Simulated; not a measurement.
# Calculated records

```json
{"subject": "HfNbBP: relaxing a made-up structure", "lattice_ang": [[1.7048, 0.9843, 5.8106], [-1.7048, 0.9843, 5.8106], [-0.0, -1.9685, 5.8106]], "atoms": [["Hf", 0.0091, 0.0091, 0.0091], ["Nb", 0.4895, 0.4895, 0.4895], ["P", 0.2458, 0.2458, 0.2458], ["B", 0.7517, 0.7517, 0.7517]], "method": "DFT, PBEsol, plane-wave PAW, files of the set soft_1, scalar-relativistic, no spin, cell and ions relaxed at zero pressure; PAW set soft_1 (and 1 further level or step)", "program": "unnamed code", "settings_of_one_run": "cutoff 420 eV, 9×9×9 k-mesh, Fermi-Dirac occupations, smearing width 0.05 eV, PAW set soft 1", "cost": "2 runs, 20 s in all on 4 threads of INTEL XEON PLATINUM 8581C at 2.30GHz (Emerald Rapids), shared host (the runs of this entry)", "notes": "Bands cross the Fermi level, so it is a metal or semimetal at this level. The electron count is odd, which forces that without spin polarisation or a larger cell. Spin-orbit coupling is left out, which can matter for elements this heavy. The runs have no spin, and magnetism wasn’t tested.", "results": {"space_group_relaxed": "R3m", "conventional_cell": "a = 3.410, b = 3.410, c = 17.432 Å; α = 90.0°, β = 90.0°, γ = 120.0°", "volume_per_atom": "14.63 Å³ (guess 12.94)"}}
```

[Logs are printed without paths, hosts, clocks, repeated set-up lines and the standing remarks that a program may print on its own settings, such as how far it seeks lower states.]

[Hosts, paths, dates, database ids (printed as entryN), source tags and the programs' standing remarks are cut or masked in the printed files.]
